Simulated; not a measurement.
# CaO (001) on ZrC(001): work function and capacitance

Wanted: Δφ, ε and EOT of CaO (001) on ZrC(001).

Method: plane-wave DFT, PBE-D3(BJ), built-in PAW, in the first sound run; inputs show where later runs differ.

## (1) The starting structure

The cell holds 8 atoms: 4 Zr and 4 C. Its edges and angles: a = 3.401 Å, b = 3.401 Å, c = 24.921 Å, α = 90.0°, β = 90.0°, γ = 90.0°. Vacuum lies along c.

## (2) The bare metal

The metal alone, strained to the film's lattice, gives the work function from which the change is counted. The dipole correction removes the false field that a one-sided slab makes across the periodic vacuum, so each face gets a flat vacuum level of its own.

input.yaml

```yaml
crystal:
  lattice:
    - [3.40118362, 0.0, 0.0]
    - [0.0, 3.40118362, 0.0]
    - [0.0, 0.0, 24.920721004]
  atoms:
    - { symbol: Zr, position: [0.5, 0.5, 0.3611452493] }
    - { symbol: C, position: [0.0, 0.0, 0.3611452493] }
    - { symbol: Zr, position: [0.0, 0.0, 0.4537150831] }
    - { symbol: C, position: [0.5, 0.5, 0.4537150831] }
    - { symbol: Zr, position: [0.5, 0.5, 0.5462849169] }
    - { symbol: C, position: [0.0, 0.0, 0.5462849169] }
    - { symbol: Zr, position: [0.0, 0.0, 0.6388547507] }
    - { symbol: C, position: [0.5, 0.5, 0.6388547507] }
kpoints:
  mp_grid: { grid: [10, 10, 1] }
hamiltonian:
  xc: pbe
  dispersion: d3bj
scf:
  occupations: { method: fermi_dirac, width: 0.1 }
  convergence: { dr2_threshold: 1.0e-09 }
efield:
  axis: 3
  dipole_correction: true
  ramp_position: 0.97
  ramp_width: 0.06
relax:
  f_tol: 0.01
  max_steps: 90
  constraints: [{ sites: [0, 1, 2, 3] }]
output:
  write_potential: true
  write_density: true
  volumetric_format: npy
```

On the command line:

```bash
> dft run input.yaml --threads 4 --pin off --max-ram 8192MiB --backend cpu --events-out ev --progress --plain --runs-dir out
```

Numbers of over 12 decimals in the logs are rounded to 6 here.

The log of the run:

```text
Engine: dft, aarch64-unknown-linux-gnu
Pseudopotentials: kind: paw
Pseudopotential: Zr, paw, valence charge 12, recommended cutoff 420 eV (normal), Zr.paw
Pseudopotential: C, paw, valence charge 4, recommended cutoff 420 eV (normal), C.paw
Functional definition: PBE
  parameter kappa = 0.804
  parameter beta = 0.066725
  exchange = pbe_x(kappa = kappa, mu = beta*pi^2/3)
  correlation = pbe_c(beta = beta)
Crystal: 8 atoms, lattice volume = 288.284 Å³
Basis set: ecut = 420 eV, 5639 PW (Γ), exchange–correlation on 48×48×360 points (8 copies of the dense FFT grid, shifted against one another)
Bands: 40, of which v1, the nominal top of the filled ones, is band 32 counted from 1 (31 counted from 0)
Symmetry: 8 space group operations
k-points: 21 of 100
Non-local potential: Zr, projectors of the file, l = 0: 3, l = 1: 2, l = 2: 2, l = 3: 2
Non-local potential: C, projectors of the file, l = 0: 2, l = 1: 2, l = 2: 1
PAW form: soft (Blöchl's): semilocal exchange-correlation on the pseudo side does not see the compensation charge
PAW one-centre angular grid: Zr, 590 points (default); XC on 64 Gauss nodes
PAW one-centre angular grid: C, 110 points (default); XC on 64 Gauss nodes
Initial density: superposition of atomic densities (neutral atoms: chi_scale 0, normalization atom), corrected by the library's trained network
Initial wavefunctions: pseudopotential atomic-orbital guess
Functional: x = pbe(κ = 0.804, μ = 0.219515), c = pbe(β = 0.066725)
SCF iter   1: F=—  HF=-17745.689508 eV  |F-HF|=—  |Δ(HF+E_count)|=         —  Δρ=2.40e-3  dr2=1.52e-1  ethr=1.77e-3  p=0.000 e·Å  D=5.15e-14 V/Å  ΔV_dip=-0.00 eV  dr2_dipole=1.45e-6  V_vac-E_F(+/−)=3.49/3.49 eV  ⟨swp⟩=8.1  Hψ=3964  notcnv=0
efield: sawtooth ramp at fractional position 0.9700 (set: `efield.ramp_position`, or a place that a band, a saddle search or an elastic batch's reference lends), width 0.0600; the density the first Hamiltonian is built on has a dipole p = 0.000 e·Å; the dipole correction subtracts the counter field D = 5.15e-14 V/Å, which shifts the + side's vacuum level by -0.00 eV against the − side's; the planar-averaged density in the ramp window peaks in size at 1.0e-5 e/Å³
preconditioner: auto → LDOS  [metal: Δε(μ)=0.128 eV  Ē_g=6.445 eV  σ=0.100 eV  W_gap=0.31  n_scr=52 (ndim 8)  ℏωp=12.4 eV  f_vac=0.563  D(μ)=1.22/eV (n_scr^D=6)  β→1.0]
SCF iter   2: F=—  HF=-17745.707719 eV  |F-HF|=—  |Δ(HF+E_count)|=   1.82e-2  Δρ=3.06e-3  dr2=3.16e-1  ethr=2.37e-4  p=-0.000 e·Å  D=-2.74e-4 V/Å  ΔV_dip=0.01 eV  dr2_dipole=4.85e-6  V_vac-E_F(+/−)=3.93/3.92 eV  ⟨swp⟩=2.8  Hψ=1509  notcnv=0  defer=10
SCF iter   3: F=—  HF=-17745.676939 eV  |F-HF|=—  |Δ(HF+E_count)|=   3.08e-2  Δρ=7.36e-4  dr2=1.11e-2  ethr=2.37e-4  p=-0.000 e·Å  D=-1.31e-4 V/Å  ΔV_dip=0.00 eV  dr2_dipole=7.84e-7  V_vac-E_F(+/−)=3.74/3.74 eV  ⟨swp⟩=2.0  Hψ=1153  notcnv=0  defer=10
SCF iter   4: F=—  HF=-17745.676391 eV  |F-HF|=—  |Δ(HF+E_count)|=   5.48e-4  Δρ=2.48e-4  dr2=2.36e-4  ethr=1.73e-5  p=0.000 e·Å  D=2.12e-5 V/Å  ΔV_dip=-0.00 eV  dr2_dipole=4.67e-8  V_vac-E_F(+/−)=3.71/3.71 eV  ⟨swp⟩=2.3  Hψ=1253  notcnv=0  defer=10
SCF iter   5: F=—  HF=-17745.676345 eV  |F-HF|=—  |Δ(HF+E_count)|=   4.61e-5  Δρ=6.18e-5  dr2=1.05e-5  ethr=3.68e-7  p=0.000 e·Å  D=1.81e-6 V/Å  ΔV_dip=-0.00 eV  dr2_dipole=5.21e-10  V_vac-E_F(+/−)=3.71/3.71 eV  ⟨swp⟩=2.6  Hψ=1415  notcnv=0  defer=10
SCF iter   6: F=—  HF=-17745.676352 eV  |F-HF|=—  |Δ(HF+E_count)|=   7.67e-6  Δρ=5.00e-5  dr2=1.21e-5  ethr=1.64e-8  p=-0.000 e·Å  D=-1.73e-6 V/Å  ΔV_dip=0.00 eV  dr2_dipole=1.63e-11  V_vac-E_F(+/−)=3.71/3.71 eV  ⟨swp⟩=2.6  Hψ=1570  notcnv=0  defer=10
SCF iter   7: F=—  HF=-17745.676345 eV  |F-HF|=—  |Δ(HF+E_count)|=   7.87e-6  Δρ=1.28e-5  dr2=5.67e-7  ethr=1.64e-8  p=-0.000 e·Å  D=-2.17e-6 V/Å  ΔV_dip=0.00 eV  dr2_dipole=2.26e-10  V_vac-E_F(+/−)=3.71/3.71 eV  ⟨swp⟩=2.0  Hψ=1368  notcnv=0  defer=10
SCF iter   8: F=—  HF=-17745.676413 eV  |F-HF|=—  |Δ(HF+E_count)|=   6.79e-5  Δρ=3.42e-6  dr2=4.22e-8  ethr=8.86e-10  p=0.000 e·Å  D=1.50e-7 V/Å  ΔV_dip=-0.00 eV  dr2_dipole=5.23e-12  V_vac-E_F(+/−)=3.71/3.71 eV  ⟨swp⟩=3.0  Hψ=1686  notcnv=0  defer=7
SCF iter   9: F=—  HF=-17745.676413 eV  |F-HF|=—  |Δ(HF+E_count)|=   1.39e-8  Δρ=7.17e-7  dr2=2.37e-9  ethr=6.59e-11  p=-0.000 e·Å  D=-1.74e-8 V/Å  ΔV_dip=0.00 eV  dr2_dipole=2.96e-14  V_vac-E_F(+/−)=3.71/3.71 eV  ⟨swp⟩=2.2  Hψ=1278  notcnv=0  defer=7
SCF iter  10: F=-17745.676413 eV  HF=-17745.676413 eV  |F-HF|=1.31e-10  |Δ(HF+E_count)|=   2.31e-9  Δρ=2.56e-7  dr2=2.68e-10  ethr=1.56e-12  p=0.000 e·Å  D=2.41e-9 V/Å  ΔV_dip=-0.00 eV  dr2_dipole=7.87e-15  V_vac-E_F(+/−)=3.71/3.71 eV  ⟨swp⟩=8.6  Hψ=5226  notcnv=0
SCF 1 converged in 10 iterations: F = -17745.676413 eV  dr2 = 2.68e-10
  greatest PAW one-centre occupation: 0.996 electrons in one spin orbital (limit 2), on the Zr atom at site 0 (counted from 0), in its partial waves of l = 0
relax step   1: F+E_penalty+E_count = -17745.67641256 eV  Δ(F+E_penalty+E_count) = +0.000e0 eV  max|allowed force component| = 1.156e0 eV/Å  Δτ_max = 0.0000 Å  (10 SCF iters, accepted)
Initial density: handed on by an earlier stage of this run
Initial wavefunctions: those handed on with the density
iter 1 solved again at ethr=4.51e-4 eV; its pass at ethr=3.10e-3 eV (dr2=2.89e-1 eV) is discarded
SCF iter   1: F=—  HF=-17745.634705 eV  |F-HF|=—  |Δ(HF+E_count)|=         —  Δρ=7.35e-3  dr2=3.05e-1  ethr=4.51e-4  p=0.000 e·Å  D=2.68e-8 V/Å  ΔV_dip=-0.00 eV  dr2_dipole=6.51e-2  V_vac-E_F(+/−)=3.81/3.81 eV  ⟨swp⟩=1.6  Hψ=3157  notcnv=0  defer=8
efield: sawtooth ramp at fractional position 0.9700 (set: `efield.ramp_position`, or a place that a band, a saddle search or an elastic batch's reference lends), width 0.0600; the density the first Hamiltonian is built on has a dipole p = 0.000 e·Å; the dipole correction subtracts the counter field D = 2.68e-8 V/Å, which shifts the + side's vacuum level by -0.00 eV against the − side's; the planar-averaged density in the ramp window peaks in size at 3.9e-7 e/Å³
preconditioner: auto → LDOS  [metal: Δε(μ)=0.132 eV  Ē_g=6.553 eV  σ=0.100 eV  W_gap=0.30  n_scr=52 (ndim 8)  ℏωp=12.4 eV  f_vac=0.571  D(μ)=1.28/eV (n_scr^D=6)  β→1.0]
SCF iter   2: F=—  HF=-17745.675527 eV  |F-HF|=—  |Δ(HF+E_count)|=   4.08e-2  Δρ=7.81e-3  dr2=4.45e-1  ethr=4.51e-4  p=-0.046 e·Å  D=-2.89e-2 V/Å  ΔV_dip=0.72 eV  dr2_dipole=1.84e-2  V_vac-E_F(+/−)=4.46/3.74 eV  ⟨swp⟩=3.3  Hψ=1670  notcnv=0  defer=8
[...]
SCF iter   5: F=—  HF=-17745.728116 eV  |F-HF|=—  |Δ(HF+E_count)|=   3.54e-5  Δρ=5.73e-5  dr2=1.31e-5  ethr=3.19e-7  p=-0.019 e·Å  D=-1.19e-2 V/Å  ΔV_dip=0.30 eV  dr2_dipole=7.23e-8  V_vac-E_F(+/−)=4.02/3.72 eV  ⟨swp⟩=2.7  Hψ=1379  notcnv=0  defer=8
SCF iter   6: F=—  HF=-17745.728132 eV  |F-HF|=—  |Δ(HF+E_count)|=   1.61e-5  Δρ=1.14e-5  dr2=9.63e-7  ethr=2.05e-8  p=-0.019 e·Å  D=-1.20e-2 V/Å  ΔV_dip=0.30 eV  dr2_dipole=1.65e-8  V_vac-E_F(+/−)=4.02/3.72 eV  ⟨swp⟩=2.1  Hψ=1205  notcnv=0  defer=8
SCF iter   7: F=—  HF=-17745.728201 eV  |F-HF|=—  |Δ(HF+E_count)|=   6.90e-5  Δρ=4.26e-6  dr2=1.00e-7  ethr=1.50e-9  p=-0.019 e·Å  D=-1.20e-2 V/Å  ΔV_dip=0.30 eV  dr2_dipole=4.61e-12  V_vac-E_F(+/−)=4.02/3.72 eV  ⟨swp⟩=2.0  Hψ=1201  notcnv=0  defer=8
SCF iter   8: F=—  HF=-17745.728201 eV  |F-HF|=—  |Δ(HF+E_count)|=   4.20e-8  Δρ=1.12e-6  dr2=3.38e-9  ethr=1.57e-10  p=-0.019 e·Å  D=-1.20e-2 V/Å  ΔV_dip=0.30 eV  dr2_dipole=1.22e-10  V_vac-E_F(+/−)=4.02/3.72 eV  ⟨swp⟩=2.1  Hψ=1185  notcnv=0  defer=8
SCF iter   9: F=-17745.728201 eV  HF=-17745.728201 eV  |F-HF|=1.08e-9  |Δ(HF+E_count)|=   1.29e-8  Δρ=3.42e-7  dr2=2.99e-10  ethr=1.56e-12  p=-0.019 e·Å  D=-1.20e-2 V/Å  ΔV_dip=0.30 eV  dr2_dipole=1.35e-13  V_vac-E_F(+/−)=4.02/3.72 eV  ⟨swp⟩=9.0  Hψ=5426  notcnv=0
SCF 3 converged in 9 iterations: F = -17745.728201 eV  dr2 = 2.99e-10
relax step   3: F+E_penalty+E_count = -17745.72820087 eV  Δ(F+E_penalty+E_count) = -5.179e-2 eV  max|allowed force component| = 8.593e-2 eV/Å  Δτ_max = 0.0873 Å  (9 SCF iters, accepted)
[...]
relax step   4: F+E_penalty+E_count = -17745.72872334 eV  Δ(F+E_penalty+E_count) = -5.225e-4 eV  max|allowed force component| = 2.935e-2 eV/Å  Δτ_max = 0.0071 Å  (7 SCF iters, accepted)
SCF iter   1: F=—  HF=-17745.728722 eV  |F-HF|=—  |Δ(HF+E_count)|=         —  Δρ=1.18e-4  dr2=8.19e-5  ethr=6.55e-7  p=-0.018 e·Å  D=-1.11e-2 V/Å  ΔV_dip=0.28 eV  dr2_dipole=1.83e-6  V_vac-E_F(+/−)=3.99/3.72 eV  ⟨swp⟩=2.0  Hψ=1497  notcnv=0  defer=8
efield: sawtooth ramp at fractional position 0.9700 (set: `efield.ramp_position`, or a place that a band, a saddle search or an elastic batch's reference lends), width 0.0600; the density the first Hamiltonian is built on has a dipole p = -0.018 e·Å; the dipole correction subtracts the counter field D = -1.11e-2 V/Å, which shifts the + side's vacuum level by +0.28 eV against the − side's; the planar-averaged density in the ramp window peaks in size at 1.7e-7 e/Å³
preconditioner: auto → LDOS  [metal: Δε(μ)=0.138 eV  Ē_g=6.517 eV  σ=0.100 eV  W_gap=0.33  n_scr=52 (ndim 8)  ℏωp=12.4 eV  f_vac=0.566  D(μ)=1.24/eV (n_scr^D=6)  β→1.0]
SCF iter   2: F=—  HF=-17745.728745 eV  |F-HF|=—  |Δ(HF+E_count)|=   2.30e-5  Δρ=1.22e-4  dr2=1.46e-4  ethr=1.28e-7  p=-0.019 e·Å  D=-1.19e-2 V/Å  ΔV_dip=0.30 eV  dr2_dipole=2.42e-6  V_vac-E_F(+/−)=4.01/3.72 eV  ⟨swp⟩=2.6  Hψ=1599  notcnv=0  defer=8
SCF iter   3: F=—  HF=-17745.728714 eV  |F-HF|=—  |Δ(HF+E_count)|=   3.08e-5  Δρ=2.25e-5  dr2=4.25e-6  ethr=1.28e-7  p=-0.018 e·Å  D=-1.14e-2 V/Å  ΔV_dip=0.29 eV  dr2_dipole=1.21e-7  V_vac-E_F(+/−)=4.00/3.72 eV  ⟨swp⟩=2.0  Hψ=1397  notcnv=0  defer=8
SCF iter   4: F=—  HF=-17745.728782 eV  |F-HF|=—  |Δ(HF+E_count)|=   6.81e-5  Δρ=4.75e-6  dr2=2.13e-7  ethr=6.64e-9  p=-0.018 e·Å  D=-1.15e-2 V/Å  ΔV_dip=0.29 eV  dr2_dipole=3.17e-9  V_vac-E_F(+/−)=4.00/3.72 eV  ⟨swp⟩=2.7  Hψ=1512  notcnv=0  defer=8
SCF iter   5: F=—  HF=-17745.728782 eV  |F-HF|=—  |Δ(HF+E_count)|=   1.95e-8  Δρ=1.60e-6  dr2=1.67e-8  ethr=3.33e-10  p=-0.018 e·Å  D=-1.15e-2 V/Å  ΔV_dip=0.29 eV  dr2_dipole=2.25e-10  V_vac-E_F(+/−)=4.00/3.72 eV  ⟨swp⟩=2.5  Hψ=1477  notcnv=0  defer=8
SCF iter   6: F=-17745.728782 eV  HF=-17745.728782 eV  |F-HF|=9.20e-10  |Δ(HF+E_count)|=   4.48e-9  Δρ=4.29e-7  dr2=8.53e-10  ethr=1.56e-12  p=-0.018 e·Å  D=-1.15e-2 V/Å  ΔV_dip=0.29 eV  dr2_dipole=1.90e-12  V_vac-E_F(+/−)=4.00/3.72 eV  ⟨swp⟩=7.0  Hψ=5614  notcnv=0
SCF 5 converged in 6 iterations: F = -17745.728782 eV  dr2 = 8.53e-10
relax step   5: F+E_penalty+E_count = -17745.72878197 eV  Δ(F+E_penalty+E_count) = -5.863e-5 eV  max|allowed force component| = 1.913e-3 eV/Å  Δτ_max = 0.0023 Å  (6 SCF iters, accepted)
NSCF: frozen V_eff on 21 k-points
the band table was solved once a step of the walk had ended and its energy, with any forces and stress, was formed, with the checks that follow a solve (3957 applications of the Hamiltonian). They found nothing against the state; the energy, forces and stress were not computed again (output.eigenvalues in the input reference)
WARN: The output density's exchange-correlation potential varies sharply where the density is thin. Do not read a vacuum level from v_tot or v_xc, or from such a field of the output density. On a cell that repeats whose density bears no net charge and no dipole along the vacuum's axis use v_es (v_loc + v_h of the components); under efield.dipole_correction with no amplitude use v_es + v_field, which holds any externa [...]
SCF converged after 6 iterations
Free energy (F): -17745.728782 eV
Harris-Foulkes:  -17745.728782 eV  (|F-HF|=9.20e-10)
Internal energy: -17745.685646 eV  (E = F + TS)
E sigma→0 (E₀):  -17745.707214 eV
Entropy (-TS):   -0.043136 eV (-5.392 meV/atom)
Fermi energy:    2.945445 eV
Dipole field:    D = -0.011480 V/Å  (p = -0.018290 e·Å, saw-weighted, corrected)
Work function:   Φ+ = 4.0015 eV   Φ− = 3.7154 eV
Levels:          The Fermi level and band energies are counted from a zero that moves with the ramp; work functions are not
--- Per-component energies (eV) ---
  E_band       = -956.978799
  E_kinetic    = 1672.873213
  E_local      = -56922.632633  (includes V_loc(G=0)·N_el)
  E_nonlocal   = 418.218189
  E_hartree    = 27608.682925
  E_xc         = -838.869660
  E_vxc        = -1001.788599  (∫ρ·V_xc dr)
  E_paw        = -12207.428853  (= ΣΔE_a)
  E_vpaw       = -341.003372  (= ΣTr[D̂ρ^β])
  E_aug_tail   = 0.000125  (compensation charges beyond the density's cutoff)
  E_efield     = 0.000105  (sawtooth field / dipole correction)
  E_vefield    = -0.013614  (∫n·V_field dr)
  E_ewald      = 22525.786100
  E_disp       = -2.315157  (pairwise vdW)
  E_smearing   = -0.043136  (= −TS)
  E_closure    = 0.000000  (closes the sum)
  Σ components = -17745.728782   (vs F -17745.728782, Δ=0.00e0)
--- Forces (eV/Å), atoms counted from 1 ---
  atom   1  Zr    -0.00000000     0.00000000     1.14178356
  atom   2  C     -0.00000000     0.00000000    -0.46591924
  atom   3  Zr     0.00000000     0.00000000    -0.01428329
  atom   4  C      0.00000000     0.00000000    -0.66084880
  atom   5  Zr    -0.00000000     0.00000000     0.00067130
  atom   6  C     -0.00000000     0.00000000    -0.00026480
  atom   7  Zr     0.00000000     0.00000000     0.00078664
  atom   8  C     -0.00000000     0.00000000    -0.00191320
  max |Σ_I F_I| component: 1.22e-5 eV/Å
--- Band table (eV; the first three rows and the last of 21) ---
  k-point 0: bands = [... 28 lower, 2.5417, 2.5417, 3.0833, 3.0842, 3.0842, 3.7614, 3.7614, 3.9642, ... 4 higher]
  k-point 1: bands = [... 28 lower, 2.1757, 2.5983, 2.7278, 3.0930, 3.1011, 3.3862, 3.7774, 4.4734, ... 4 higher]
  k-point 2: bands = [... 28 lower, 1.6177, 1.8236, 1.9805, 2.1553, 3.8411, 4.1471, 4.4247, 4.7763, ... 4 higher]
  k-point 20: bands = [... 28 lower, 2.3834, 2.3834, 2.8260, 2.8260, 2.8852, 3.0224, 4.7576, 4.7576, ... 4 higher]
--- Relaxed structure (5 steps of the walk, 4 accepted, 0 SCFs on fresh bases) ---
  F+E_penalty+E_count = -17745.72878197 eV   max|allowed force component| = 1.913e-3 eV/Å
  atoms:
    - { symbol: Zr, position: [0.500000, 0.500000, 0.361145] }
    - { symbol: C, position: [0.0, 0.0, 0.361145] }
    - { symbol: Zr, position: [0.0, 0.0, 0.453715] }
    - { symbol: C, position: [0.500000, 0.500000, 0.453715] }
    - { symbol: Zr, position: [0.500000, 0.500000, 0.545521] }
    - { symbol: C, position: [0, 0.0, 0.546723] }
    - { symbol: Zr, position: [0, 0.0, 0.635559] }
    - { symbol: C, position: [0.500000, 0.500000, 0.638514] }
```

Wall time 24 s (4 threads of Arm Neoverse V2, shared host); peak memory 0.68 GiB.

Relaxation path:

```csv
step,energy less that of the first step (eV),largest force component (eV/Å)
1,0.0000,1.1559
2,0.0720,1.9407
3,-0.0518,0.0859
4,-0.0523,0.0294
5,-0.0524,0.0019
```

Relaxation step 2 was tried and not accepted.

Forces are held to the 8 operations that the run works with; a distortion that breaks them can't arise in this run.

The atoms that moved most (Å):

```csv
atom,dx,dy,dz,length
Zr7,0.000,0.000,-0.082,0.082
Zr5,0.000,0.000,-0.019,0.019
C6,0.000,0.000,0.011,0.011
C8,0.000,0.000,-0.008,0.008
```

This step gave:

* energy at zero smearing: -17745.7072 eV
* work function, upper face: 4.001 eV
* work function, lower face: 3.715 eV
* dipole along the normal: -0.01829 e·Å
* step between the vacuum levels: 0.2861 eV

Running mean over 2.307 and then 2.405 Å of the planar mean; the ramp of the sawtooth is left out. The electron's electrostatic potential energy less the Fermi level by z:

```csv
z (Å),electron's electrostatic potential energy less the Fermi level (eV)
3.5,3.71
4.0,3.71
4.5,3.71
5.0,3.69
5.5,3.63
6.0,3.42
6.5,2.75
7.0,1.15
7.5,-1.17
8.0,-3.69
8.5,-6.07
9.0,-7.89
9.5,-8.76
10.0,-9.00
10.5,-9.06
11.0,-9.10
11.5,-9.14
12.0,-9.17
12.5,-9.18
13.0,-9.19
13.5,-9.24
14.0,-9.27
14.5,-9.24
15.0,-9.13
15.5,-8.69
16.0,-7.41
16.5,-5.27
17.0,-2.74
17.5,-0.204
18.0,1.99
18.5,3.31
19.0,3.80
19.5,3.94
20.0,3.98
20.5,4.00
21.0,4.00
21.5,4.00
```

The relaxation took 5 steps and lowered the energy by 0.052 eV; the largest force on the free atoms ends at 0.0019 eV/Å.

The work function of the upper face is 4.00 eV.

(Continued in part 2 of 4.)

[Logs are printed without paths, hosts, clocks, repeated set-up lines and the standing remarks that a program may print on its own settings, such as how far it seeks lower states.]

[Hosts, paths, dates, database ids (printed as entryN), source tags and the programs' standing remarks are cut or masked in the printed files.]

[Maps of the electrostatic potential energy from the program leave out the sawtooth potential of an applied field or a dipole correction, so their vacuum need not be flat; planar profiles and work functions include it.]
